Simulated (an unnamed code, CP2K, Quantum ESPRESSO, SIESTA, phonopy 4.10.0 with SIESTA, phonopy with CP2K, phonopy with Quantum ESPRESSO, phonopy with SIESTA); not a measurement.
# SiTe2 (P-6m2): modes at Γ in several programs, part 2 of 2

Wanted: relaxed cell and Γ modes of SiTe2 (P-6m2), from more than one program.

Quantum ESPRESSO 7.5; DFT LDA, plane waves, GBRV ultrasoft pseudopotentials (first level; the others are named where they enter).

So far, highest optical zone-centre mode (no LO-TO term) (cm⁻¹): step 5 (from forces to phonons, Quantum ESPRESSO LDA (own cell)) 190; step 8 (force constants by phonopy, CP2K LDA DZVP-MOLOPT-SR-GTH) 175.

## (11) Forces on displaced atoms, SIESTA LDA TZP

The input, forces.py:

```python
import os
import numpy as np
from ase.io import read, write
from ase.units import Rydberg
from ase.calculators.siesta import Siesta
from ase.calculators.siesta.parameters import Species
from glob import glob

def calculator(label):
    return Siesta(label='siesta', directory=label, command='mpirun -n 2 siesta < PREFIX.fdf > PREFIX.out', xc='PW92', basis_set='TZP',
                  energy_shift=0.01 * Rydberg, mesh_cutoff=800 * Rydberg, spin='non-polarized', pseudo_path=os.path.abspath('pseudo'), symlink_pseudos=True,
                  species=[Species(symbol=e, basis_set='TZP', pseudopotential=e + '.psml') for e in ['Si', 'Te']],
                  fdf_arguments={'kgrid.MonkhorstPack': ['15 0 0 0.0', '0 15 0 0.0', '0 0 1 0.0'], 'SCF.DM.Tolerance': 1e-6, 'MaxSCFIterations': 200, 'SCF.MustConverge': True,
                                 'ElectronicTemperature': '0.1 eV', 'SCF.Mixer.Weight': 0.2, 'SCF.Mixer.History': 8, 'Diag.ParallelOverK': True,
                                 'Grid.CellSampling': ['0.5 0.5 0.0', '0.5 0.0 0.5', '0.0 0.5 0.5']})

forces = []
for name in sorted(glob('POSCAR-*')):
    atoms = read(name, format='vasp')
    atoms.calc = calculator(name.replace('POSCAR', 'disp'))
    forces.append(atoms.get_forces())
    print(name, 'energy', round(atoms.get_potential_energy(), 6), 'eV  largest force', round(float(abs(forces[-1]).max()), 5), 'eV/A', flush=True)
np.save('forces.npy', np.array(forces))
```

The input, POSCAR:

```
Si Te
 1.0000000000000000
     3.4981813656787133    0.0000000000000000    0.0000000000000000
    -1.7490906828393566    3.0295139297231066    0.0000000000000000
     0.0000000000000000    0.0000000000000000   20.0000000000000000
 Si  Te 
   1   2
Direct
  0.3333333333333332  0.6666666666666666  0.5000000000000000
  0.6666666666666666  0.3333333333333333  0.5964552000000000
  0.6666666666666666  0.3333333333333333  0.4035448000000000
```

The input, displace.py:

```python
import phonopy
from phonopy.interface.calculator import read_crystal_structure, write_supercells_with_displacements

cell, info = read_crystal_structure('POSCAR', interface_mode='vasp')
ph = phonopy.Phonopy(cell, supercell_matrix=[1, 1, 1], primitive_matrix='P')
ph.generate_displacements(distance=0.02)
write_supercells_with_displacements('vasp', ph.supercell, ph.supercells_with_displacements)
ph.save('phonopy_disp.yaml')
print(len(ph.supercells_with_displacements), 'displaced supercells of', len(ph.supercell), 'atoms')
```

Command:

```
$ python displace.py
$ python forces.py
```

Hardware: 2 MPI ranks of Intel Xeon at 2.60GHz (Ice Lake), shared host.

Worked out from the results:

| Item | Value |
| --- | --- |
| net force left over, by displaced cell | 1.40e-4, 3.30e-4, 3.70e-4 eV/Å |

The largest force components lie between 0.073 and 0.091 eV/Å.

## (12) Force constants by phonopy, SIESTA LDA TZP

The input, phonons.py:

```python
import numpy as np
import phonopy

ph = phonopy.load('phonopy_disp.yaml', produce_fc=False, is_nac=False)
f = np.load('forces.npy')
ph.forces = f - f.mean(axis=1, keepdims=True)
ph.produce_force_constants()
ph.symmetrize_force_constants()
ph.run_qpoints([[0, 0, 0]])
print('THz', np.round(ph.qpoints.frequencies[0], 3))
ph.set_irreps([0, 0, 0], degeneracy_tolerance=0.05)
ph.show_irreps()
```

Command:

```
$ python phonons.py
```

Numbers from this step:

| Item | Value |
| --- | --- |
| highest optical zone-centre mode (no LO-TO term) | 200.1 cm⁻¹ |
| lowest optical zone-centre mode | 65.9 cm⁻¹ |

No LO-TO term; unit eigenvectors of the mass-weighted matrix. Modes at Γ, with each element's share of the kinetic energy:

```tsv
mode	frequency (cm⁻¹)	Si %	Te %
1	0.0	10	90
2	0.0	10	90
3	0.0	10	90
4	65.9	0	100
5	65.9	0	100
6	124.1	0	100
7	171.6	90	10
8	171.6	90	10
9	200.1	90	10
```

The highest optical mode goes from 190 cm⁻¹ in the first level to 200 cm⁻¹ in the same cell.

## (13) Side by side: Quantum ESPRESSO LDA GBRV ultrasoft 40 (own cell) and SIESTA LDA TZP

Modes are paired by rank here, not by symmetry.

Numbers from this step:

```
root-mean-square difference : 6.58 cm⁻¹
largest difference          : 10.45 cm⁻¹
```

Mode numbers are those of the first run; the acoustic modes at Γ are left out. Frequencies side by side, by row:

```tsv
q (reciprocal lattice)	mode	Quantum ESPRESSO LDA GBRV ultrasoft 40 (own cell) (cm⁻¹)	SIESTA LDA TZP (cm⁻¹)
0 0 0	4	59.96	65.9
0 0 0	5	59.96	65.9
0 0 0	6	120.2	124.1
0 0 0	7	165.9	171.6
0 0 0	8	165.9	171.6
0 0 0	9	189.7	200.1
```

The largest difference on the solved modes is 10.4 cm⁻¹, 5.5 % of the first level's highest frequency, between 190 and 200 cm⁻¹ as paired by rank.

## (14) All levels side by side

Results are set side by side.

Optical modes at the zone centre, no LO-TO term. Levels:

```tsv
level	volume (Å³/atom)	highest (cm⁻¹)	median (cm⁻¹)	lowest optical (cm⁻¹)	imaginary modes
Quantum ESPRESSO LDA GBRV ultrasoft 40 (own cell)	70.65	189.7	143.1	60	0
CP2K LDA DZVP-MOLOPT-SR-GTH 800	70.65	175.1	140.4	59.4	0
SIESTA LDA TZP	70.65	200.1	147.8	65.9	0
```

The highest mode spans 175.1 to 200.1 cm⁻¹ over the rows.

## (15) Outcome

| Quantity | Value |
| --- | --- |
| space group after relaxation | P-6m2 |
| highest and lowest optical mode, Quantum ESPRESSO LDA GBRV ultrasoft 40 (own cell) | 190 and 60 cm⁻¹ |
| highest and lowest optical mode, CP2K LDA DZVP-MOLOPT-SR-GTH 800 | 175 and 59 cm⁻¹ |
| highest and lowest optical mode, SIESTA LDA TZP | 200 and 66 cm⁻¹ |
| highest optical zone-centre mode (no LO-TO term) (first level) | 189.7 cm⁻¹ |

What this shows: With Quantum ESPRESSO LDA the optical modes of SiTe2 at the zone centre run from 60 to 190 cm⁻¹, so it is stable at Γ. In the first level's cell, CP2K LDA DZVP-MOLOPT-SR-GTH 800 misses Quantum ESPRESSO LDA GBRV ultrasoft 40 by 3.3 %, and SIESTA LDA TZP, the farthest, misses it by 3.5 % of its highest frequency (root mean square). CP2K LDA DZVP-MOLOPT-SR-GTH 800 and SIESTA LDA TZP stand 6.5 % apart by the same measure. Where modes are paired by rank, a crossing of modes can hide larger changes than these shares show. No row of the table has an imaginary mode at the zone centre; other wavevectors were not solved. These are harmonic frequencies at zero temperature: anharmonic shifts and linewidths and thermal expansion are left out. Spin-orbit coupling is left out, which can matter for the heavy elements here. The sheet is repeated along c with vacuum between and no cut of the Coulomb interaction. The functional closes or nearly closes the gap here, so the crystal was run with smearing as for a metal, whatever it is in nature. The unnamed code's run uses PAW files made for PBE under another functional. The sheet was typed on a prototype. The electrons are smeared by 0.0999611 and 0.1 eV in the forces, which acts like an electron temperature; in a metal or semimetal, modes can move by several per cent with it and with the k mesh.

[Host names and launcher messages were left out of these logs when they were recorded.]

[Logs are printed without paths, hosts, clocks, repeated set-up lines and the standing remarks that a program may print on its own settings, such as how far it seeks lower states.]

[Hosts, paths, dates, database ids (printed as entryN), source tags and the programs' standing remarks are cut or masked in the printed files.]
